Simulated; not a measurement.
**Simulated STM of Ni monolayer on Al(100), started ferromagnetic**

Aim: Tersoff-Hamann images and vacuum spectra of Ni monolayer on Al(100), started ferromagnetic.

Main program and level: unnamed code; plane-wave DFT, PBE, built-in PAW, in the first sound run; inputs show where later runs differ.

## (1) The starting structure

The cell holds 10 atoms: 8 Al and 2 Ni. Its edges and angles: a = 4.050 Å, b = 4.050 Å, c = 25.100 Å, α = 90.0°, β = 90.0°, γ = 90.0°. Vacuum lies along c.

## (2) Relaxation

The structure is relaxed first, because levels and dipoles at a surface follow the positions of the outer atoms.

Contents of input.yaml:

```yaml
crystal:
  lattice:
    - [4.05, 0.0, 0.0]
    - [0.0, 4.05, 0.0]
    - [0.0, 0.0, 25.1]
  atoms:
    - { symbol: Al, position: [0.0, 0.0, 0.3386454183] }
    - { symbol: Al, position: [0.5, 0.5, 0.3386454183] }
    - { symbol: Al, position: [0.0, 0.5, 0.4193227092] }
    - { symbol: Al, position: [0.5, 0.0, 0.4193227092] }
    - { symbol: Al, position: [0.0, 0.0, 0.5] }
    - { symbol: Al, position: [0.5, 0.5, 0.5] }
    - { symbol: Al, position: [0.0, 0.5, 0.5806772908] }
    - { symbol: Al, position: [0.5, 0.0, 0.5806772908] }
    - { symbol: Ni, position: [0.0, 0.0, 0.6613545817], spin: 3.0 }
    - { symbol: Ni, position: [0.5, 0.5, 0.6613545817], spin: 3.0 }
magnetization:
  spin_polarized: true
kpoints:
  mp_grid: { grid: [7, 7, 1] }
hamiltonian:
  xc: pbe
scf:
  occupations: { method: fermi_dirac, width: 0.1 }
  convergence: { dr2_threshold: 1.0e-08 }
efield:
  axis: 3
  dipole_correction: true
  ramp_position: 0.97
  ramp_width: 0.06
relax:
  f_tol: 0.015
  max_steps: 90
  constraints: [{ sites: [0, 1, 2, 3] }]
output:
  write_potential: true
  write_density: true
  volumetric_format: npy
```

Started as:

```sh
> dft run input.yaml --threads 4 --pin off --max-ram 6144MiB --backend cpu --events-out ev --progress --plain --runs-dir out
```

Numbers of over 12 decimals in the logs are rounded to 6 here.

The log of the run:

```text
Warning: where an SCF of this run starts from atoms to list the orders of its open shells, Ni (sites 8, 9, from 0) starts with 2.00 μB on its 3d shell, in the place of the 3.00 μB that the deck gives it: its open shells can hold no more by Hund's first rule. To start from spheres of the given moment, type scf.initial_density.shell_occupations: []
Engine: dft, aarch64-unknown-linux-gnu
Pseudopotentials: kind: paw
Pseudopotential: Al, paw, valence charge 3, recommended cutoff 420 eV (normal), Al.paw
Pseudopotential: Ni, paw, valence charge 18, recommended cutoff 420 eV (normal), Ni.paw
Functional definition: PBE
  parameter kappa = 0.804
  parameter beta = 0.066725
  exchange = pbe_x(kappa = kappa, mu = beta*pi^2/3)
  correlation = pbe_c(beta = beta)
Crystal: 10 atoms, lattice volume = 411.703 Å³
Basis set: ecut = 420 eV, 8099 PW (Γ), exchange–correlation on 60×60×360 points (8 copies of the dense FFT grid, shifted against one another)
Bands: 43, of which v1, the nominal top of the filled ones, is band 30 counted from 1 (29 counted from 0)
Symmetry: 16 space group operations
k-points: 10 of 49
Non-local potential: Al, projectors of the file, l = 0: 2, l = 1: 2, l = 2: 1
Non-local potential: Ni, projectors of the file, l = 0: 3, l = 1: 2, l = 2: 3, l = 3: 1
PAW form: soft (Blöchl's): semilocal exchange-correlation on the pseudo side does not see the compensation charge
PAW one-centre angular grid: Al, 110 points (default); XC on 64 Gauss nodes
PAW one-centre angular grid: Ni, 590 points (default); XC on 64 Gauss nodes
Initial density: superposition of atomic densities (neutral atoms: chi_scale 0, normalization atom)
Starting moments: Σ|m| = 6 μB on 2 of 10 sites
Initial wavefunctions: pseudopotential atomic-orbital guess
Functional: x = pbe(κ = 0.804, μ = 0.219515), c = pbe(β = 0.066725)
SCF iter   1: F=—  HF=-15974.352795 eV  |F-HF|=—  |Δ(HF+E_count)|=         —  Δρ=2.31e-2 (↑1.45e-2 ↓2.31e-2)  dr2=1.27e1  dr2_m=9.89e-1  M=2.667 μB ∫|m|=2.969 μB  β_m=0.90  ethr=3.10e-3  p=-0.000 e·Å  D=-5.98e-8 V/Å  ΔV_dip=0.00 eV  dr2_dipole=1.07e-1  V_vac-E_F(+/−)=6.52/6.52 eV  ⟨swp⟩=10.5  Hψ=4580  notcnv=0
Mixer restart at iter 1: flushing history
efield: sawtooth ramp at fractional position 0.9700 (set: `efield.ramp_position`, or a place that a band, a saddle search or an elastic batch's reference lends), width 0.0600; the density the first Hamiltonian is built on has a dipole p = -0.000 e·Å; the dipole correction subtracts the counter field D = -5.98e-8 V/Å, which shifts the + side's vacuum level by +0.00 eV against the − side's; the planar-averaged density in the ramp window peaks in size at 7.7e-6 e/Å³
preconditioner: auto → LDOS  [metal: Δε(μ)=0.008 eV  Ē_g=5.791 eV  σ=0.100 eV  W_gap=0.02  n_scr=50 (ndim 8)  ℏωp=12.1 eV  f_vac=0.501  D(μ)=11.00/eV (n_scr^D=72)]
spin=Collinear: LDOS preconditioning applied to the charge; magnetization (m = ρ↑ − ρ↓) channel mixes plain (no charge-response kernel on spin).
SCF iter   2: F=—  HF=-15974.397392 eV  |F-HF|=—  |Δ(HF+E_count)|=   4.46e-2  Δρ=8.93e-3 (↑7.15e-3 ↓8.93e-3)  dr2=4.13e0  dr2_m=1.15e-1  M=2.376 μB ∫|m|=2.818 μB  β_m=0.44  ethr=3.10e-3  p=0.001 e·Å  D=2.49e-4 V/Å  ΔV_dip=-0.01 eV  dr2_dipole=1.41e-2  V_vac-E_F(+/−)=5.75/5.76 eV  ⟨swp⟩=3.0  Hψ=1641  notcnv=0  defer=18
density mixer auto → msr1: a metal under ldos (density of states about μ 1.73 of a free-electron gas's, 50 screened modes)
SCF iter   3: F=—  HF=-15975.103207 eV  |F-HF|=—  |Δ(HF+E_count)|=   7.06e-1  Δρ=5.86e-3 (↑2.40e-3 ↓5.86e-3)  dr2=3.98e-1  dr2_m=3.55e-2  M=1.814 μB ∫|m|=2.353 μB  β_m=0.72  ethr=3.10e-3  p=-0.019 e·Å  D=-8.29e-3 V/Å  ΔV_dip=0.21 eV  dr2_dipole=1.05e-1  V_vac-E_F(+/−)=4.93/4.72 eV  ⟨swp⟩=3.4  Hψ=1445  notcnv=1  defer=19
SCF iter   4: F=—  HF=-15975.857664 eV  |F-HF|=—  |Δ(HF+E_count)|=   7.54e-1  Δρ=6.81e-3 (↑6.30e-3 ↓6.81e-3)  dr2=1.49e-1  dr2_m=1.59e-1  M=1.444 μB ∫|m|=1.912 μB  β_m=0.86  ethr=6.64e-4  p=-0.028 e·Å  D=-1.22e-2 V/Å  ΔV_dip=0.31 eV  dr2_dipole=6.19e-2  V_vac-E_F(+/−)=4.75/4.45 eV  ⟨swp⟩=3.0  Hψ=1633  notcnv=0  defer=22
SCF iter   5: F=—  HF=-15976.195036 eV  |F-HF|=—  |Δ(HF+E_count)|=         —  Δρ=1.87e-2 (↑8.34e-3 ↓1.87e-2)  dr2=4.44e-1  dr2_m=6.86e-1  M=0.650 μB ∫|m|=0.974 μB  β_m=0.86  ethr=2.49e-4  p=-0.032 e·Å  D=-1.41e-2 V/Å  ΔV_dip=0.35 eV  dr2_dipole=7.25e-2  V_vac-E_F(+/−)=4.69/4.34 eV  ⟨swp⟩=2.8  Hψ=1507  notcnv=0  defer=22
SCF iter   6: F=—  HF=-15976.370205 eV  |F-HF|=—  |Δ(HF+E_count)|=   1.75e-1  Δρ=8.47e-3 (↑6.31e-3 ↓8.47e-3)  dr2=8.24e-1  dr2_m=6.21e-3  M=0.295 μB ∫|m|=0.449 μB  β_m=0.76  ethr=2.49e-4  p=-0.036 e·Å  D=-1.60e-2 V/Å  ΔV_dip=0.40 eV  dr2_dipole=1.77e-1  V_vac-E_F(+/−)=4.50/4.09 eV  ⟨swp⟩=3.0  Hψ=1714  notcnv=0  defer=23
SCF iter   7: F=—  HF=-15976.168895 eV  |F-HF|=—  |Δ(HF+E_count)|=   2.01e-1  Δρ=1.92e-3 (↑1.92e-3 ↓8.92e-4)  dr2=5.15e-2  dr2_m=2.65e-3  M=0.307 μB ∫|m|=0.451 μB  β_m=0.88  ethr=2.49e-4  p=-0.023 e·Å  D=-1.02e-2 V/Å  ΔV_dip=0.26 eV  dr2_dipole=1.00e-2  V_vac-E_F(+/−)=4.42/4.17 eV  ⟨swp⟩=2.8  Hψ=1782  notcnv=0  defer=23
SCF iter   8: F=—  HF=-15976.175997 eV  |F-HF|=—  |Δ(HF+E_count)|=   7.10e-3  Δρ=1.92e-3 (↑1.24e-3 ↓1.92e-3)  dr2=2.57e-3  dr2_m=9.20e-3  M=0.288 μB ∫|m|=0.409 μB  β_m=0.94  ethr=8.59e-5  p=-0.027 e·Å  D=-1.18e-2 V/Å  ΔV_dip=0.30 eV  dr2_dipole=8.34e-5  V_vac-E_F(+/−)=4.53/4.24 eV  ⟨swp⟩=2.0  Hψ=1328  notcnv=0  defer=22
SCF iter   9: F=—  HF=-15976.176666 eV  |F-HF|=—  |Δ(HF+E_count)|=   6.69e-4  Δρ=1.00e-3 (↑1.00e-3 ↓8.49e-4)  dr2=2.68e-3  dr2_m=3.15e-3  M=0.222 μB ∫|m|=0.302 μB  β_m=0.83  ethr=4.29e-6  p=-0.027 e·Å  D=-1.21e-2 V/Å  ΔV_dip=0.30 eV  dr2_dipole=2.51e-4  V_vac-E_F(+/−)=4.55/4.25 eV  ⟨swp⟩=2.6  Hψ=1693  notcnv=0  defer=22
SCF iter  10: F=—  HF=-15976.176432 eV  |F-HF|=—  |Δ(HF+E_count)|=   2.34e-4  Δρ=6.84e-4 (↑6.84e-4 ↓5.77e-4)  dr2=1.42e-4  dr2_m=1.50e-3  M=0.170 μB ∫|m|=0.227 μB  β_m=0.92  ethr=4.29e-6  p=-0.030 e·Å  D=-1.30e-2 V/Å  ΔV_dip=0.33 eV  dr2_dipole=2.25e-5  V_vac-E_F(+/−)=4.58/4.26 eV  ⟨swp⟩=2.0  Hψ=1151  notcnv=0  defer=22
SCF iter  11: F=—  HF=-15976.176535 eV  |F-HF|=—  |Δ(HF+E_count)|=   1.03e-4  Δρ=3.36e-4 (↑3.30e-4 ↓3.36e-4)  dr2=1.05e-5  dr2_m=4.15e-4  M=0.105 μB ∫|m|=0.138 μB  β_m=0.96  ethr=2.37e-7  p=-0.031 e·Å  D=-1.37e-2 V/Å  ΔV_dip=0.34 eV  dr2_dipole=3.48e-7  V_vac-E_F(+/−)=4.61/4.26 eV  ⟨swp⟩=3.0  Hψ=1707  notcnv=0  defer=22
[...]
SCF iter   2: F=—  HF=-15977.950483 eV  |F-HF|=—  |Δ(HF+E_count)|=   6.73e-3  Δρ=1.86e-3 (↑1.77e-3 ↓1.86e-3)  dr2=1.62e-3  dr2_m=1.24e-2  M=0.003 μB ∫|m|=0.010 μB  β_m=0.63  ethr=7.89e-6  p=-0.002 e·Å  D=-6.86e-4 V/Å  ΔV_dip=0.02 eV  dr2_dipole=4.28e-4  V_vac-E_F(+/−)=4.28/4.26 eV  ⟨swp⟩=1.8  Hψ=1107  notcnv=0  defer=26
density mixer auto → msr1: a metal under ldos (density of states about μ 1.16 of a free-electron gas's, 50 screened modes)
SCF iter   3: F=—  HF=-15977.957285 eV  |F-HF|=—  |Δ(HF+E_count)|=   6.80e-3  Δρ=1.34e-4 (↑1.18e-4 ↓1.34e-4)  dr2=1.51e-4  dr2_m=2.59e-5  M=0.001 μB ∫|m|=0.003 μB  β_m=0.59  ethr=2.70e-6  p=-0.001 e·Å  D=-5.56e-4 V/Å  ΔV_dip=0.01 eV  dr2_dipole=4.75e-6  V_vac-E_F(+/−)=4.27/4.26 eV  ⟨swp⟩=2.0  Hψ=1453  notcnv=0  defer=26
SCF iter   4: F=—  HF=-15977.957286 eV  |F-HF|=—  |Δ(HF+E_count)|=   5.94e-7  Δρ=7.30e-5 (↑7.30e-5 ↓5.26e-5)  dr2=3.21e-5  dr2_m=2.21e-6  M=0.001 μB ∫|m|=0.002 μB  β_m=0.49  ethr=2.52e-7  p=-0.001 e·Å  D=-5.38e-4 V/Å  ΔV_dip=0.01 eV  dr2_dipole=2.72e-7  V_vac-E_F(+/−)=4.27/4.26 eV  ⟨swp⟩=2.5  Hψ=1518  notcnv=0  defer=26
SCF iter   5: F=—  HF=-15977.957279 eV  |F-HF|=—  |Δ(HF+E_count)|=   6.55e-6  Δρ=2.07e-5 (↑2.07e-5 ↓1.77e-5)  dr2=2.49e-6  dr2_m=1.22e-6  M=0.001 μB ∫|m|=0.002 μB  β_m=0.72  ethr=5.36e-8  p=-0.001 e·Å  D=-5.63e-4 V/Å  ΔV_dip=0.01 eV  dr2_dipole=1.31e-6  V_vac-E_F(+/−)=4.27/4.26 eV  ⟨swp⟩=2.2  Hψ=1253  notcnv=0  defer=26
SCF iter   6: F=—  HF=-15977.957281 eV  |F-HF|=—  |Δ(HF+E_count)|=   2.10e-6  Δρ=7.41e-6 (↑3.83e-6 ↓7.41e-6)  dr2=1.73e-7  dr2_m=9.17e-8  M=0.000 μB ∫|m|=0.001 μB  β_m=0.76  ethr=4.14e-9  p=-0.001 e·Å  D=-5.13e-4 V/Å  ΔV_dip=0.01 eV  dr2_dipole=6.94e-9  V_vac-E_F(+/−)=4.27/4.26 eV  ⟨swp⟩=2.1  Hψ=1364  notcnv=0  defer=26
SCF iter   7: F=—  HF=-15977.957281 eV  |F-HF|=—  |Δ(HF+E_count)|=   2.63e-7  Δρ=2.13e-6 (↑2.13e-6 ↓1.87e-6)  dr2=1.53e-8  dr2_m=1.40e-8  M=0.000 μB ∫|m|=0.000 μB  β_m=0.88  ethr=2.89e-10  p=-0.001 e·Å  D=-5.04e-4 V/Å  ΔV_dip=0.01 eV  dr2_dipole=5.67e-9  V_vac-E_F(+/−)=4.27/4.26 eV  ⟨swp⟩=2.9  Hψ=1696  notcnv=0  defer=26
SCF iter   8: F=—  HF=-15977.957281 eV  |F-HF|=—  |Δ(HF+E_count)|=   2.53e-8  Δρ=1.07e-6 (↑1.07e-6 ↓5.20e-7)  dr2=6.56e-9  dr2_m=8.50e-10  M=0.000 μB ∫|m|=0.000 μB  β_m=0.74  ethr=2.56e-11  p=-0.001 e·Å  D=-5.02e-4 V/Å  ΔV_dip=0.01 eV  dr2_dipole=1.83e-12  V_vac-E_F(+/−)=4.27/4.26 eV  ⟨swp⟩=2.9  Hψ=1599  notcnv=0  defer=26
SCF iter   9: F=-15977.957281 eV  HF=-15977.957281 eV  |F-HF|=1.65e-9  |Δ(HF+E_count)|=   6.18e-9  Δρ=1.90e-7 (↑1.24e-7 ↓1.90e-7)  dr2=7.88e-10  dr2_m=4.70e-11  M=0.000 μB ∫|m|=0.000 μB  ethr=1.09e-11  p=-0.001 e·Å  D=-5.01e-4 V/Å  ΔV_dip=0.01 eV  dr2_dipole=3.28e-10  V_vac-E_F(+/−)=4.27/4.26 eV  ⟨swp⟩=6.3  Hψ=5159  notcnv=0
the starting moments were not kept: the SCF closed with an absolute magnetisation of 2.3e-5 μB, where they sum to 6 μB in size (2 sites). That is at most 0.1 of that sum. Measured as dr2_m measures the in/out step, that magnetisation stands 3.8e-11 eV from none, at or under the dr2_threshold of 1.0e-8 eV: it is no larger than a step whose dr2_m would equal this threshold.
SCF 6 converged in 9 iterations: F = -15977.957281 eV  dr2 = 7.88e-10
relax step   6: F+E_penalty+E_count = -15977.95728150 eV  Δ(F+E_penalty+E_count) = -8.496e-4 eV  max|allowed force component| = 1.461e-3 eV/Å  Δτ_max = 0.0155 Å  (9 SCF iters, accepted)
NSCF: frozen V_eff on 10 k-points
the band table was solved once a step of the walk had ended and its energy, with any forces and stress, was formed, with the checks that follow a solve (5212 applications of the Hamiltonian). They found nothing against the state; the energy, forces and stress were not computed again (output.eigenvalues in the input reference)
WARN: The input density's exchange-correlation potential varies sharply where the density is thin. Do not read a vacuum level from v_tot or v_xc, or from such a field of the output density. On a cell that repeats whose density bears no net charge and no dipole along the vacuum's axis use v_es (v_loc + v_h of the components); under efield.dipole_correction with no amplitude use v_es + v_field, which holds any external [...]
SCF converged after 9 iterations
Magnetization: 0.0000 μB (30.0000 up, 30.0000 down)
Absolute magnetization: 0.0000 μB (∫|ρ↑−ρ↓|, with the PAW one-centre terms)
Spin contamination: 0.0000 ħ² per cell (⟨S²⟩ above its minimum at these occupations)
Per-site moments (μB) at R_I (Å): [(-7.574195534330672e-7, 1.181310), (-7.574195534330672e-7, 1.181310), (-3.116072274449891e-7, 1.181310), (-3.116072274449891e-7, 1.181310), (-2.0330977381833312e-7, 1.181310), (-2.0330977381833302e-7, 1.181310), (-2.7489306329864893e-7, 0.989218), (-2.748930632986488e-7, 0.989218), (2.384711086060669e-6, 0.989218), (2.384711086060669e-6, 0.989218)]
Free energy (F): -15977.957281 eV
Harris-Foulkes:  -15977.957281 eV  (|F-HF|=1.65e-9)
Internal energy: -15977.804789 eV  (E = F + TS)
E sigma→0 (E₀):  -15977.881035 eV
Entropy (-TS):   -0.152492 eV (-15.249 meV/atom)
Fermi energy:    0.853165 eV
Dipole field:    D = -0.000518 V/Å  (p = -0.001179 e·Å, saw-weighted, corrected)
Work function:   Φ+ = 4.2711 eV   Φ− = 4.2581 eV
Levels:          The Fermi level and band energies are counted from a zero that moves with the ramp; work functions are not
--- Per-component energies (eV) ---
  E_band       = -1255.250028
  E_kinetic    = 746.512506
  E_local      = -48694.895780  (includes V_loc(G=0)·N_el)
  E_nonlocal   = 1367.736853
  E_hartree    = 23436.457077
  E_xc         = -481.591402
  E_vxc        = -442.221789  (∫ρ·V_xc dr)
  E_paw        = -7011.705604  (= ΣΔE_a)
  E_vpaw       = -1105.342040  (= ΣTr[D̂ρ^β])
  E_aug_tail   = 0.000950  (compensation charges beyond the density's cutoff)
  E_efield     = 0.000000  (sawtooth field / dipole correction)
  E_vefield    = 0.052001  (∫n·V_field dr)
  E_ewald      = 14659.680610
  E_smearing   = -0.152492  (= −TS)
  E_closure    = -0.000000  (closes the sum)
  Σ components = -15977.957281   (vs F -15977.957281, Δ=0.00e0)
--- Forces (eV/Å), atoms counted from 1 ---
  atom   1  Al     0.00000000    -0.00000000    -0.13439630
  atom   2  Al     0.00000000    -0.00000000    -0.13439630
  atom   3  Al     0.00000000     0.00000000     0.13258372
  atom   4  Al     0.00000000     0.00000000     0.13258372
  atom   5  Al     0.00000000    -0.00000000     0.00146091
  atom   6  Al    -0.00000000     0.00000000     0.00146091
  atom   7  Al    -0.00000000    -0.00000000     0.00069866
  atom   8  Al     0.00000000    -0.00000000     0.00069866
  atom   9  Ni    -0.00000000    -0.00000000    -0.00033818
  atom  10  Ni    -0.00000000    -0.00000000    -0.00033818
  max |Σ_I F_I| component: 1.76e-5 eV/Å
--- Band table (eV; the first three rows and the last of 20) ---
  k-point 0 ↑: bands = [... 26 lower, 0.1519, 0.1519, 0.4299, 0.8082, 1.3092, 1.3328, 1.6233, 1.6233, ... 9 higher]
  k-point 1 ↑: bands = [... 26 lower, 0.1587, 0.3639, 0.5248, 1.0602, 1.4298, 1.8761, 1.9194, 2.1414, ... 9 higher]
  k-point 2 ↑: bands = [... 26 lower, -0.1556, 0.2303, 0.7547, 0.7598, 1.6879, 1.9932, 2.4595, 2.4776, ... 9 higher]
  k-point 9 ↓: bands = [... 26 lower, -0.3974, -0.2282, -0.1881, 0.0104, 0.1639, 0.3868, 0.9851, 1.0611, ... 9 higher]
--- Relaxed structure (6 steps of the walk, 6 accepted, 0 SCFs on fresh bases) ---
  F+E_penalty+E_count = -15977.95728150 eV   max|allowed force component| = 1.461e-3 eV/Å
  atoms:
    - { symbol: Al, position: [0.0, 0.0, 0.3386454183] }
    - { symbol: Al, position: [0.5, 0.5, 0.3386454183] }
    - { symbol: Al, position: [0.0, 0.5, 0.419323] }
    - { symbol: Al, position: [0.5, 0.0, 0.419323] }
    - { symbol: Al, position: [0, 0, 0.502326] }
    - { symbol: Al, position: [0.5, 0.5, 0.502326] }
    - { symbol: Al, position: [0, 0.5, 0.585551] }
    - { symbol: Al, position: [0.5, 0, 0.585551] }
    - { symbol: Ni, position: [0, 0, 0.636732] }
    - { symbol: Ni, position: [0.5, 0.5, 0.636732] }
```

The job ended after 66 s (4 threads of Arm Neoverse V2, shared host; peak memory 0.92 GiB).

Step by step:

| step | energy less that of the first step (eV) | largest force component (eV/Å) |
| --- | --- | --- |
| 1 | 0.0000 | 1.7877 |
| 2 | -1.1515 | 1.4231 |
| 3 | -1.7175 | 0.3414 |
| 4 | -1.7766 | 0.1050 |
| 5 | -1.7798 | 0.0571 |
| 6 | -1.7807 | 0.0015 |

Forces are held to the 16 operations that the run works with; a distortion that breaks them can't arise in this run.

The atoms that moved most (Å):

| atom | dx | dy | dz | length |
| --- | --- | --- | --- | --- |
| Ni10 | 0.000 | 0.000 | -0.618 | 0.618 |
| Ni9 | 0.000 | 0.000 | -0.618 | 0.618 |
| Al7 | 0.000 | 0.000 | 0.122 | 0.122 |
| Al8 | 0.000 | 0.000 | 0.122 | 0.122 |
| Al5 | 0.000 | 0.000 | 0.058 | 0.058 |
| Al6 | 0.000 | 0.000 | 0.058 | 0.058 |

Numbers from this step:

```
energy at zero smearing   : -15977.8810 eV
work function, upper face : 4.271 eV
dipole along the normal   : -0.001179 e·Å
```

The relaxation took 6 steps and lowered the energy by 1.8 eV; the largest force on the free atoms ends at 0.0015 eV/Å.

The work function of the upper face is 4.27 eV.

[end of part 1 of 5]

[Logs are printed without paths, hosts, clocks, repeated set-up lines and the standing remarks that a program may print on its own settings, such as how far it seeks lower states.]

[Hosts, paths, dates, database ids (printed as entryN), source tags and the programs' standing remarks are cut or masked in the printed files.]
